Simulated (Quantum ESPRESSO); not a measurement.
# Simulated XPS, UPS and emission spectra of Na3AsBr6, part 4 of 11

Wanted: projected DOS of Na3AsBr6, weighted into photoemission and X-ray emission spectra, at several levels of theory.

Quantum ESPRESSO 7.5; DFT, PBE, plane waves, ultrasoft GBRV pseudopotentials, scalar-relativistic (the session's first sound run).

So far. Step 2 (The base run: self-consistent run): At this level the gap is 2.48 eV on the k-mesh of the self-consistent run, which can miss the band edges.

## (4) Projected DOS and spectra (continued)

Shapes are the site's partial DOS without matrix elements, which overweights lines from ligand s bands. Emission peaks, by row:

| line | energy (eV) | height (%) |
| --- | --- | --- |
| Br K-beta valence | -1.012 | 100 |
| Br L3-N1 | -13.26 | 100 |
| As K-beta valence | -13.21 | 15.47 |
| As K-beta valence | -3.562 | 100 |
| As L3-N1 | -13.96 | 24.99 |
| As L3-N1 | -9.462 | 100 |
| As L3-N1 | -0.1617 | 38.8 |

The spectra weight each projected shell by its atomic cross section (Dirac–Hartree–Slater) and angular factor, for linear light with the analyser at 54.7° from the polarisation. Broadening, on top of any smearing of the DOS itself: a Gaussian of 0.6 eV and a Lorentzian of 0.05 eV plus 0.08 times the binding energy (full widths). Curves are cut 10 eV under the photon energy, above any shell that the free atom's threshold puts out of reach, or at the lower edge of the window: 11.2 eV at 21.2 eV, 25.6 eV at 40.8 eV, 25.6 eV at 1253.6 eV, 25.6 eV at 1486.7 eV and 25.6 eV at 9251.7 eV. A star in tables and legends marks shells that hold the states left over by the projection (0.4 % of the filled ones), a stand-in for orbitals that the files don't project on. Dipole terms alone, which is rough above 3 keV; no background, satellites or final-state effects.

Share of each shell in the spectrum's area (%), by photon energy:

| shell | 21.2 eV | 40.8 eV | 1253.6 eV | 1486.7 eV | 9251.7 eV |
| --- | --- | --- | --- | --- | --- |
| Na 2p | 0.0 | 61.1 | 16.8 | 13.8 | 1.5 |
| Br 4p | 97.5 | 33.2 | 52.8 | 53.7 | 35.8 |
| Br 4s | 0.0 | 3.5 | 24.8 | 26.7 | 54.8 |
| As 4p | 2.4 | 1.2 | 2.3 | 2.3 | 1.4 |
| As 4s | 0.0 | 0.8 | 3.1 | 3.3 | 6.5 |

Cross sections used, in Mb an electron:

| shell | 21.2 eV | 40.8 eV | 1253.6 eV | 1486.7 eV | 9251.7 eV |
| --- | --- | --- | --- | --- | --- |
| Na 2p | - | 0.74 | 7.8e-4 | 4.4e-4 | 5.2e-7 |
| Br 4p | 3.2 | 0.20 | 0.0013 | 8.7e-4 | 6.5e-6 |
| Br 4s | - | 0.062 | 0.0017 | 0.0013 | 2.9e-5 |
| As 4p | 1.3 | 0.10 | 7.6e-4 | 5.2e-4 | 3.5e-6 |
| As 4s | 0.0061 | 0.082 | 0.0012 | 9.1e-4 | 2.0e-5 |

## (5) The base run: bands

The bands are solved at chosen points on the fixed potential.

File bands.in:

```
&control
  calculation = 'bands'
  prefix = 'pes'
  outdir = './tmp'
  pseudo_dir = './pp'
  verbosity = 'high'
/
&system
  ibrav = 0
  nat = 10
  ntyp = 3
  ecutwfc = 40.0
  ecutrho = 200.0
  occupations = 'smearing'
  nbnd = 61
  smearing = 'fd'
  degauss = 0.00147
/
&electrons
  conv_thr = 6e-08
  mixing_beta = 0.5
  electron_maxstep = 120
  diago_full_acc = .true.
/
ATOMIC_SPECIES
Br 79.9040 br_pbe_v1.4.uspp.F.UPF
As 74.9216 as_pbe_v1.uspp.F.UPF
Na 22.9898 na_pbe_v1.5.uspp.F.UPF
CELL_PARAMETERS angstrom
 0.000000000 5.507640000 5.507640000
 5.507640000 0.000000000 5.507640000
 5.507640000 5.507640000 0.000000000
ATOMIC_POSITIONS crystal
Br 0.759626000 0.759626000 0.240374000
Br 0.759626000 0.240374000 0.759626000
Br 0.240374000 0.759626000 0.240374000
Br 0.240374000 0.759626000 0.759626000
Br 0.240374000 0.240374000 0.759626000
Br 0.759626000 0.240374000 0.240374000
As 0.000000000 0.000000000 0.000000000
Na 0.500000000 0.500000000 0.500000000
Na 0.250000000 0.250000000 0.250000000
Na 0.750000000 0.750000000 0.750000000
K_POINTS crystal
92
 0.00000000 0.00000000 0.00000000 1
 0.03333333 0.00000000 0.03333333 1
 0.06666667 0.00000000 0.06666667 1
 0.10000000 0.00000000 0.10000000 1
 0.13333333 0.00000000 0.13333333 1
 0.16666667 0.00000000 0.16666667 1
 ! [... 84 more points ...]
 0.50000000 0.01666667 0.51666667 1
 0.50000000 0.00000000 0.50000000 1
```

Started as:

```sh
$ OMP_NUM_THREADS=1 mpirun -n 4 pw.x -nk 4 -in bands.in > bands.out
```

The program printed:

```text
[banner, memory and clock lines left out]
Program PWSCF v.7.5 starts

          URL

     Atomic positions and unit cell read from directory:
     ./tmp/pes.save/

     Message from routine setup:
     using ibrav=0 with symmetry is DISCOURAGED, use correct ibrav instead

     G-vector sticks info

     bravais-lattice index     =            0
     lattice parameter (alat)  =      14.7190  a.u.
     unit-cell volume          =    2254.8790 (a.u.)^3
     number of atoms/cell      =           10
     number of atomic types    =            3
     number of electrons       =        74.00
     number of Kohn-Sham states=           61
     kinetic-energy cutoff     =      40.0000  Ry
     charge density cutoff     =     200.0000  Ry
     Exchange-correlation=  SLA  PW   PBX  PBC
                           (   1   4   3   4   0   0   0)

     celldm(1)=  14.719037  celldm(2)=   0.000000  celldm(3)=   0.000000
     celldm(4)=   0.000000  celldm(5)=   0.000000  celldm(6)=   0.000000

     crystal axes: (cart. coord. in units of alat)
               a(1) = (   0.000000   0.707107   0.707107 )
               a(2) = (   0.707107   0.000000   0.707107 )
               a(3) = (   0.707107   0.707107   0.000000 )

     reciprocal axes: (cart. coord. in units 2 pi/alat)
               b(1) = ( -0.707107  0.707107  0.707107 )
               b(2) = (  0.707107 -0.707107  0.707107 )
               b(3) = (  0.707107  0.707107 -0.707107 )

     PseudoPot. # 1 for Br read from file:
     ./pp/br_pbe_v1.4.uspp.F.UPF
     Pseudo is Ultrasoft + core correction, Zval =  7.0
     Generated by new atomic code, or converted to UPF format
     Using radial grid of  879 points,  6 beta functions with:
                l(1) =   0
                l(2) =   0
                l(3) =   1
                l(4) =   1
                l(5) =   2
                l(6) =   2
     Q(r) pseudized with  8 coefficients,  rinner =    1.100   1.100   1.100
                                                       1.100   1.100

     PseudoPot. # 2 for As read from file:
     ./pp/as_pbe_v1.uspp.F.UPF
     Pseudo is Ultrasoft + core correction, Zval =  5.0
     Generated by new atomic code, or converted to UPF format
     Using radial grid of  875 points,  6 beta functions with:
                l(1) =   0
                l(2) =   0
                l(3) =   1
                l(4) =   1
                l(5) =   2
                l(6) =   2
     Q(r) pseudized with  8 coefficients,  rinner =    1.300   1.300   1.300
                                                       1.300   1.300

     PseudoPot. # 3 for Na read from file:
     ./pp/na_pbe_v1.5.uspp.F.UPF
     Pseudo is Ultrasoft, Zval =  9.0
     Generated by new atomic code, or converted to UPF format
     Using radial grid of  819 points,  5 beta functions with:
                l(1) =   0
                l(2) =   0
                l(3) =   1
                l(4) =   1
                l(5) =   2
     Q(r) pseudized with  8 coefficients,  rinner =    1.250   1.250   1.250
                                                       1.250   1.250

     atomic species   valence    mass     pseudopotential
     Br                7.00    79.90400     Br( 1.00)
     As                5.00    74.92160     As( 1.00)
     Na                9.00    22.98980     Na( 1.00)

     48 Sym. Ops., with inversion, found

                                    s                        frac. trans.

      isym =  1     identity

 cryst.   s( 1) = (     1          0          0      )
                  (     0          1          0      )
                  (     0          0          1      )

 cart.    s( 1) = (  1.0000000 -0.0000000  0.0000000 )
                  ( -0.0000000  1.0000000  0.0000000 )
                  ( -0.0000000  0.0000000  1.0000000 )

      isym =  2     180 deg rotation - cart. axis [0,0,1]

 cryst.   s( 2) = (     0          1         -1      )
                  (     1          0         -1      )
                  (     0          0         -1      )

 cart.    s( 2) = ( -1.0000000  0.0000000  0.0000000 )
                  (  0.0000000 -1.0000000  0.0000000 )
                  (  0.0000000 -0.0000000  1.0000000 )

      isym =  3     180 deg rotation - cart. axis [0,1,0]

 cryst.   s( 3) = (     0         -1          1      )
                  (     0         -1          0      )
                  (     1         -1          0      )

 cart.    s( 3) = ( -1.0000000 -0.0000000 -0.0000000 )
                  (  0.0000000  1.0000000 -0.0000000 )
                  (  0.0000000  0.0000000 -1.0000000 )

      isym =  4     180 deg rotation - cart. axis [1,0,0]

 cryst.   s( 4) = (    -1          0          0      )
                  (    -1          0          1      )
                  (    -1          1          0      )

 cart.    s( 4) = (  1.0000000  0.0000000 -0.0000000 )
                  ( -0.0000000 -1.0000000 -0.0000000 )
                  ( -0.0000000 -0.0000000 -1.0000000 )

      isym =  5     180 deg rotation - cart. axis [1,1,0]

 cryst.   s( 5) = (    -1          0          1      )
[...]
cart.    s( 5) = ( -0.0000000  1.0000000 -0.0000000 )
[...]
isym =  6     180 deg rotation - cart. axis [1,-1,0]

 cryst.   s( 6) = (     0         -1          0      )
[...]
cart.    s( 6) = (  0.0000000 -1.0000000 -0.0000000 )
[...]
isym =  7      90 deg rotation - cart. axis [0,0,-1]

 cryst.   s( 7) = (     0          1          0      )
[...]
cart.    s( 7) = (  0.0000000  1.0000000  0.0000000 )
[...]
isym =  8      90 deg rotation - cart. axis [0,0,1]

 cryst.   s( 8) = (     1          0         -1      )
[...]
cart.    s( 8) = ( -0.0000000 -1.0000000  0.0000000 )
[...]
isym =  9     180 deg rotation - cart. axis [1,0,1]

 cryst.   s( 9) = (    -1          1          0      )
[...]
cart.    s( 9) = (  0.0000000  0.0000000  1.0000000 )
[...]
isym = 10     180 deg rotation - cart. axis [-1,0,1]

 cryst.   s(10) = (     0          0         -1      )
[...]
cart.    s(10) = ( -0.0000000  0.0000000 -1.0000000 )
[...]
isym = 11      90 deg rotation - cart. axis [0,1,0]

 cryst.   s(11) = (     0          0          1      )
[...]
cart.    s(11) = ( -0.0000000 -0.0000000  1.0000000 )
[...]
isym = 12      90 deg rotation - cart. axis [0,-1,0]

 cryst.   s(12) = (     1         -1          0      )
[...]
cart.    s(12) = (  0.0000000 -0.0000000 -1.0000000 )
[...]
k(   89) = (   0.5000000   0.0500000   0.5500000), wk =   0.0217391
        k(   90) = (   0.5000000   0.0333333   0.5333333), wk =   0.0217391
        k(   91) = (   0.5000000   0.0166667   0.5166667), wk =   0.0217391
        k(   92) = (   0.5000000   0.0000000   0.5000000), wk =   0.0217391

     Dense  grid:   107779 G-vectors     FFT dimensions: (  72,  72,  72)

     Smooth grid:    77233 G-vectors     FFT dimensions: (  60,  60,  60)

     Dynamical RAM for                 wfc:       8.97 MB

     Dynamical RAM for     wfc (w. buffer):       8.97 MB

     Dynamical RAM for           str. fact:       4.93 MB

     Dynamical RAM for           local pot:       0.00 MB

     Dynamical RAM for          nlocal pot:      24.25 MB

     Dynamical RAM for                qrad:       3.41 MB

     Dynamical RAM for          rho,v,vnew:      13.48 MB

     Dynamical RAM for           G-vectors:       6.76 MB

     Dynamical RAM for          h,s,v(r/c):       0.68 MB

     Dynamical RAM for          <psi|beta>:       0.15 MB

     Dynamical RAM for                 psi:      17.93 MB

     Dynamical RAM for                hpsi:      17.93 MB

     Dynamical RAM for                spsi:      17.93 MB

     Dynamical RAM for      wfcinit/wfcrot:      18.02 MB

     Dynamical RAM for           addusdens:      80.17 MB

     The potential is recalculated from file :
     ./tmp/pes.save/charge-density

     Starting wfcs are   43 randomized atomic wfcs +   18 random wfcs

     Band Structure Calculation
     Davidson diagonalization with overlap

     Computing kpt #:     1  of    23 on this pool

     Computing kpt #:     2  of    23 on this pool

     Computing kpt #:     3  of    23 on this pool

     Computing kpt #:     4  of    23 on this pool

     Computing kpt #:     5  of    23 on this pool

     Computing kpt #:     6  of    23 on this pool

     Computing kpt #:     7  of    23 on this pool

     Computing kpt #:     8  of    23 on this pool

     Computing kpt #:     9  of    23 on this pool

     Computing kpt #:    10  of    23 on this pool

     Computing kpt #:    11  of    23 on this pool

     Computing kpt #:    12  of    23 on this pool

     Computing kpt #:    13  of    23 on this pool

     Computing kpt #:    14  of    23 on this pool

     Computing kpt #:    15  of    23 on this pool

     Computing kpt #:    16  of    23 on this pool

     Computing kpt #:    17  of    23 on this pool

     Computing kpt #:    18  of    23 on this pool
     c_bands:  1 eigenvalues not converged

     Computing kpt #:    19  of    23 on this pool

     Computing kpt #:    20  of    23 on this pool

     Computing kpt #:    21  of    23 on this pool

     Computing kpt #:    22  of    23 on this pool

     Computing kpt #:    23  of    23 on this pool

     ethr =  8.11E-11,  avg # of iterations = 73.3

     End of band structure calculation

          k = 0.0000 0.0000 0.0000 (  9577 PWs)   bands (ev):

   -50.7772 -50.7772 -49.2864 -22.6750 -22.6750 -22.6750 -22.6749 -22.6749
   -22.6749 -21.2155 -21.2155 -21.2155 -12.9950 -12.1736 -12.1736 -12.1736
   -11.9423 -11.9423  -8.4744  -2.5955  -2.5955  -2.5955  -1.0332  -1.0332
    -1.0332  -0.0782  -0.0183  -0.0183   0.3075   0.3075   0.3075   0.3631
     0.3631   0.3631   0.9752   0.9752   0.9752   4.1641   4.1851   4.1851
     4.1851   4.9380   8.1129   8.1129   8.1811   8.1811   8.1811   9.1111
     9.2603   9.2603   9.2603   9.4265   9.4265   9.4265  10.0483  10.0483
    10.0483  11.7066  11.7066  11.7066  12.4101

          k = 0.0000 0.0471-0.0000 (  9625 PWs)   bands (ev):

   -50.7772 -50.7772 -49.2864 -22.6750 -22.6750 -22.6750 -22.6749 -22.6749
   -22.6749 -21.2155 -21.2155 -21.2155 -12.9940 -12.1742 -12.1737 -12.1737
   -11.9435 -11.9423  -8.4729  -2.5953  -2.5943  -2.5943  -1.0341  -1.0288
    -1.0288  -0.0817  -0.0319  -0.0184   0.3055   0.3055   0.3057   0.3615
     0.3615   0.3734   0.9689   0.9689   0.9751   4.1654   4.1889   4.1889
     4.1999   4.9459   8.1061   8.1255   8.1837   8.1837   8.1842   9.1033
     9.1739   9.1739   9.2757   9.4158   9.5183   9.5183  10.0445  10.0445
    10.0456  11.6933  11.6933  11.7145  12.3806

          k = 0.0000 0.0943-0.0000 (  9625 PWs)   bands (ev):

   -50.7772 -50.7772 -49.2864 -22.6750 -22.6750 -22.6750 -22.6749 -22.6749
   -22.6749 -21.2155 -21.2155 -21.2155 -12.9911 -12.1759 -12.1738 -12.1738
[...]
10.0395  11.6553  11.6553  11.7381  12.2980

          k =-0.0000 0.1414 0.0000 (  9621 PWs)   bands (ev):

[...]
10.0349  11.5972  11.5972  11.7774  12.1751

          k =-0.0000 0.1886 0.0000 (  9625 PWs)   bands (ev):

[...]
10.0420  11.5245  11.5245  11.8321  12.0259

          k = 0.0000 0.2357-0.0000 (  9637 PWs)   bands (ev):

[...]
10.1489  11.4422  11.4422  11.8617  11.9020

          k =-0.0000 0.2828 0.0000 (  9613 PWs)   bands (ev):

[...]
10.2883  11.3546  11.3546  11.6912  11.8912

          k =-0.0000 0.3300 0.0000 (  9613 PWs)   bands (ev):

[...]
10.4292  11.2646  11.2646  11.5213  11.7534

          k = 0.0000 0.3771-0.0000 (  9609 PWs)   bands (ev):

[...]
10.5685  11.1746  11.1746  11.3575  11.6341

          k = 0.0000 0.4243-0.0000 (  9601 PWs)   bands (ev):

[...]
10.7062  11.0864  11.0864  11.2042  11.5176

          k = 0.0000 0.4714-0.0000 (  9605 PWs)   bands (ev):

[...]
10.8411  11.0037  11.0037  11.0653  11.3911

          k =-0.0000 0.5185 0.0000 (  9613 PWs)   bands (ev):

[...]
10.8954  10.9445  11.0060  11.0060  11.2504

          k =-0.0000 0.5657 0.0000 (  9617 PWs)   bands (ev):

[...]
10.8211  10.8453  11.1097  11.1417  11.1417

          k =-0.0000 0.6128 0.0000 (  9633 PWs)   bands (ev):

[...]
10.7711  10.8295  11.1033  11.2847  11.2847

          k = 0.0000 0.6600-0.0000 (  9625 PWs)   bands (ev):

[...]
10.6840  10.7251  11.2997  11.3974  11.4135

          k = 0.0000 0.7071 0.0000 (  9640 PWs)   bands (ev):

[...]
10.6062  10.7095  11.3885  11.4761  11.4761

          k = 0.0118 0.7071 0.0118 (  9640 PWs)   bands (ev):

[...]
10.6170  10.7107  11.3567  11.4740  11.5036

          k = 0.0236 0.7071 0.0236 (  9632 PWs)   bands (ev):

[...]
10.6431  10.7150  11.3027  11.4677  11.5341

          k = 0.0354 0.7071 0.0354 (  9638 PWs)   bands (ev):

[...]
10.6728  10.7257  11.2471  11.4577  11.5477

          k = 0.0471 0.7071 0.0471 (  9636 PWs)   bands (ev):

[...]
10.6931  10.7507  11.1937  11.4443  11.5611

          k = 0.0589 0.7071 0.0589 (  9648 PWs)   bands (ev):

[...]
10.7133  10.7893  11.1440  11.4282  11.5743

          k = 0.0707 0.7071 0.0707 (  9644 PWs)   bands (ev):

[...]
10.7523  10.8336  11.0990  11.4100  11.5893

          k = 0.0825 0.7071 0.0825 (  9628 PWs)   bands (ev):

[...]
10.7917  10.8804  11.0605  11.3904  11.6063

          k = 0.0943 0.7071 0.0943 (  9640 PWs)   bands (ev):

[...]
10.8276  10.9285  11.0320  11.3701  11.6251

          k = 0.1061 0.7071 0.1061 (  9640 PWs)   bands (ev):

[...]
5.8785   5.9522   6.6018   7.6987   7.8501   7.9570   8.3785   8.6826
     8.7009   8.8308   9.7829  10.0726  10.2641  10.4274  10.4638  10.7105
    10.8522  10.9774  11.0207  11.3494  11.6458

          k = 0.1179 0.7071 0.1179 (  9630 PWs)   bands (ev):

   -50.7772 -50.7772 -49.2864 -22.6751 -22.6750 -22.6750 -22.6749 -22.6749
   -22.6749 -21.2155 -21.2155 -21.2155 -12.8982 -12.2118 -12.1845 -12.1701
   -12.0572 -11.9487  -8.3457  -2.5385  -2.4286  -2.3781  -1.0599  -0.9874
    -0.6003  -0.3791  -0.2998  -0.1239  -0.1221   0.0643   0.0760   0.2403
     0.2532   0.3749   0.3941   0.9024   1.0731   4.3786   4.6070   4.6537
     5.8782   5.9429   6.6276   7.6774   7.8548   7.9689   8.3316   8.6950
[... further rows ...]
```

Run time: 2.3 min. Hardware: 4 MPI ranks of AMD EPYC 9B45 (Zen 5), shared host.

This step gave:

```yaml
gap_on_the_path: 2.479 eV
least_direct_gap_on_the_path: 2.697 eV
valence_top_on_path: 1.00e-4 eV
```

Electronic bands along the path, in eV, zero at the valence-band maximum; v1 is the highest filled band, c1 the lowest empty one:

| point | v4 | v3 | v2 | v1 | c1 | c2 | c3 | c4 |
| --- | --- | --- | --- | --- | --- | --- | --- | --- |
| Γ | -0.72 | -0.11 | -0.11 | -0.11 | 3.08 | 3.10 | 3.10 | 3.10 |
| 0.47 of the way | -0.39 | -0.39 | -0.39 | -0.11 | 3.25 | 3.25 | 3.28 | 3.62 |
| X | -0.72 | -0.72 | -0.12 | -0.02 | 3.42 | 3.42 | 3.58 | 4.79 |
| 0.47 of the way | -0.77 | -0.71 | -0.15 | -0.01 | 3.35 | 3.47 | 3.58 | 4.79 |
| U | -0.66 | -0.61 | -0.25 | -0.02 | 3.17 | 3.55 | 3.62 | 4.77 |
| jump to K | -0.66 | -0.61 | -0.25 | -0.02 | 3.17 | 3.55 | 3.62 | 4.77 |
| 0.53 of the way | -0.39 | -0.33 | -0.33 | -0.22 | 2.91 | 3.28 | 3.59 | 3.67 |
| Γ | -0.72 | -0.11 | -0.11 | -0.11 | 3.08 | 3.10 | 3.10 | 3.10 |
| 0.53 of the way | -0.47 | -0.28 | -0.28 | -0.22 | 2.76 | 3.47 | 3.47 | 3.60 |
| L | -0.42 | -0.42 | -0.38 | -0.22 | 2.48 | 3.76 | 3.76 | 4.30 |
| 0.53 of the way | -0.67 | -0.40 | -0.39 | -0.08 | 2.88 | 3.62 | 3.70 | 4.55 |
| W | -0.86 | -0.40 | -0.40 | 0.00 | 3.33 | 3.52 | 3.52 | 4.83 |
| 0.47 of the way | -0.77 | -0.65 | -0.21 | -0.01 | 3.37 | 3.45 | 3.56 | 4.80 |
| X | -0.72 | -0.72 | -0.12 | -0.02 | 3.42 | 3.42 | 3.58 | 4.79 |

At this level the gap is 2.48 eV on the path.

On this path the gap is indirect, 2.48 eV, with the valence top at W and the conduction bottom at L. The least direct gap is 2.70 eV.

(Continued in part 5 of 11.)

[Logs are printed without paths, hosts, clocks, repeated set-up lines and the standing remarks that a program may print on its own settings, such as how far it seeks lower states.]

[Hosts, paths, dates, database ids (printed as entryN), source tags and the programs' standing remarks are cut or masked in the printed files.]

[Maps of the electrostatic potential energy from the unnamed code leave out the sawtooth potential of an applied field or a dipole correction, so their vacuum need not be flat; work functions include it.]

[Peak lists hold at most the 14 tallest peaks of each spectrum; further lines can be left out.]
